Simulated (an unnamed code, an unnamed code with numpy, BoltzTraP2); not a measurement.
# Strain and the band edges of LuAlAs2 (invented, CuAu-ordered zincblende type), part 2 of 2

Wanted: volume and shear deformation potentials of LuAlAs2 (invented, CuAu-ordered zincblende type), with elastic constants from the same runs. The cell was relaxed beforehand at this level; its volume lies 19.8 % under that of the starting entry.

unnamed code; DFT LDA, scalar-relativistic, plane waves, PAW.

So far. Step 5 (Strained cell: uniform, -0.5 %): The pressure is 1.01 GPa.

### Step 9. Strained cell: along z, -0.5 %

The same strain reversed: the difference of the two runs gives the linear term.

The cell differs from the one that the last finished run ended in (c 6.175 → 6.114 Å).

Contents of input.yaml:

```yaml
crystal:
  lattice:
    - [4.1115649413, 0.0, 0.0]
    - [0.0, 4.1115649413, 0.0]
    - [0.0, 0.0, 6.1139375519]
  atoms:
    - { symbol: Al, position: [0.0, 0.0, 0.0] }
    - { symbol: Lu, position: [0.5, 0.5, 0.5] }
    - { symbol: As, position: [0.0, 0.5, 0.2222290139] }
    - { symbol: As, position: [0.5, 0.0, 0.7777709861] }
kpoints:
  mp_grid: { grid: [6, 6, 4] }
hamiltonian:
  xc: lda
scf:
  occupations: { method: gaussian, width: 0.01 }
  n_extra_bands: 8
output:
  forces: true
  stress: true
  eigenvalues: true
  eigenstates: { kpoints: [[0.5, 0.5, 0.0], [0.0, 0.0, 0.0], [0.0, 0.0, 0.5]] }
  write_potential: true
  volumetric_format: npy
relax:
  adjacent_minimum: "off"
  f_tol: 0.002
  max_steps: 30
```

Command:

```console
> dft run input.yaml --threads 2 --pin off --max-ram 5120MiB --backend cpu --events-out ev --progress --plain --runs-dir out
```

Numbers of over 12 decimals in the logs are rounded to 6 here.

The log of the run:

```text
[...]
Crystal: 4 atoms, lattice volume = 103.356 Å³
Basis set: ecut = 420 eV, 2021 PW (Γ)
Bands: 37, of which v1, the nominal top of the filled ones, is band 29 counted from 1 (28 counted from 0)
Symmetry: 8 space group operations
[...]
k-points: 30 of 144 (time reversal used)
[...]
k-point 29: bands = [... 25 lower, 5.7532, 6.0022, 6.0365, 6.0365, 9.6882, 9.6882, 10.5696, 12.0658, ... 4 higher]
--- Relaxed structure (3 steps of the walk, 3 accepted, 0 SCFs on fresh bases) ---
  F+E_penalty+E_count = -24555.44994451 eV   max|allowed force component| = 4.692e-6 eV/Å
  atoms:
    - { symbol: Al, position: [0, 0.0, 0.0] }
    - { symbol: Lu, position: [0.5, 0.5, 0.5] }
    - { symbol: As, position: [0, 0.5, 0.222095] }
    - { symbol: As, position: [0.5, 0.0, 0.777905] }
[key lines of the parts left out:]
SCF converged after 4 iterations
Free energy (F): -24555.449945 eV
Fermi energy:    8.089558 eV
P = ⅓ Tr σ = 0.3623 GPa (3.623 kbar)
```

The job ended after 20 s (2 threads of Arm Neoverse V2, shared host; peak memory 0.4 GiB).

From the run's Fermi level; bands 1 to 29 are filled. Levels at the listed points:

```csv
k1,k2,k3,band 27 (eV),band 28 (eV),band 29 (eV),band 30 (eV),band 31 (eV),band 32 (eV)
0.5,0.5,0,-2.035,-2.035,-0.5745,0.346,1.346,1.346
0,0,0,-1.239,-0.9277,-0.9277,0.5423,0.7918,2.734
0,0,0.5,-2.111,-0.3461,-0.3461,1.813,2.263,2.625
```

### Step 10. Deformation potentials

Levels of different cells share no zero. Differences between bands need none; single edges are taken against the potential at the nuclei and a deep semicore band.

This step: DFT LDA, scalar-relativistic, plane waves, PAW (unnamed code with numpy post-processing).

This step gave:

| Item | Value |
| --- | --- |
| modulus for uniform scaling (Voigt) | 64.7 GPa |
| conduction volume potential | 3.181 eV, from the deepest semicore band |
| valence volume potential | 2.18 eV, from the deepest semicore band |
| longitudinal constants | 98.4, 98.4, 104 GPa, along x, y and z of the run's Cartesian frame, ions relaxed |
| effective acoustic potentials | 3.08, 4.88 eV, electrons and holes, as the scattering model takes them: the volume part, with a shear part where a uniaxial potential or b and d were obtained; below cubic symmetry the r.m.s. over the strain directions that were run, each counted once |
| bulk modulus | 63.2 GPa |
| volume deformation potential of the gap | 1.001 eV, dE_gap/dlnV |
| pressure coefficient of the gap | -36.8 meV/GPa |

Central differences at +-0.005; hydro per unit volume strain; mean over a degenerate set; potential at the nuclei: smooth potential under a Gaussian of 0.2 Å, mean over atoms; neither reference gives absolute potentials. Deformation, by row:

```
strain        band  point  kx (Å⁻¹)  ky (Å⁻¹)  kz (Å⁻¹)  dE/d(strain), from the electrostatic potential at the nuclei (eV)  the same from the deepest semicore band (eV)  lowest branch less the mean (eV)  highest branch less the mean (eV)
 hydro  conduction      M    -0.764    -0.764         0                                                              1.565                                         3.181                                 -                                  -
 hydro  conduction      Γ         0         0         0                                                             -1.473                                         0.144                                 -                                  -
 hydro     valence      Z         0         0    -0.511                                                              0.563                                          2.18                                 0                                  0
    xx  conduction      M    -0.764    -0.764         0                                                              3.195                                         4.214                                 -                                  -
    xx  conduction      Γ         0         0         0                                                             -1.615                                        -0.596                                 -                                  -
    xx     valence      Z         0         0    -0.511                                                             -0.663                                         0.356                            -3.697                              3.697
    zz  conduction      M    -0.764    -0.764         0                                                             -1.698                                         1.097                                 -                                  -
    zz  conduction      Γ         0         0         0                                                             -1.142                                         1.653                                 -                                  -
    zz     valence      Z         0         0    -0.511                                                              3.017                                         5.812                                 0                                  0
```

One per cent more volume, by uniform scaling, moves the gap of 0.67 eV by +10 meV.

### Step 11. Summary of results

| Property | Result |
| --- | --- |
| modulus for uniform scaling (Voigt) | 64.7 GPa |
| conduction volume potential | 3.181 eV, from the deepest semicore band |
| valence volume potential | 2.18 eV, from the deepest semicore band |
| longitudinal constants | 98.4, 98.4, 104 GPa, along x, y and z of the run's Cartesian frame, ions relaxed |
| effective acoustic potentials | 3.08, 4.88 eV, electrons and holes, as the scattering model takes them: the volume part, with a shear part where a uniaxial potential or b and d were obtained; below cubic symmetry the r.m.s. over the strain directions that were run, each counted once |
| bulk modulus | 63.2 GPa |
| volume deformation potential of the gap | 1.001 eV, dE_gap/dlnV |
| pressure coefficient of the gap | -36.8 meV/GPa |

**Reading.** The gap changes by 1.00 eV per unit of uniform volume strain, and by -37 meV per GPa of hydrostatic pressure. Uniform shrinking of the cell narrows the gap. Pressure strains the axes unevenly, so the pressure coefficient follows from the strain along each axis and is not the volume potential over the bulk modulus. Differences between bands need no reference. Shifts of a single edge depend on the reference, and neither one used here is absolute. Spin–orbit coupling is left out, which can shift and split bands of the heavier elements. The structure was built on a prototype and is not known to exist; its stability against other structures was not tested. Below cubic symmetry pressure strains the axes unequally, so the pressure coefficient is built from the potentials along the axes and differs from −a/B.

[Launcher and loader lines and one remark on files are left out of these logs.]

[Logs are printed without paths, hosts, clocks, repeated set-up lines and the standing remarks that a program may print on its own settings, such as how far it seeks lower states.]

[Hosts, paths, dates, database ids (printed as entryN), source tags and the programs' standing remarks are cut or masked in the printed files.]
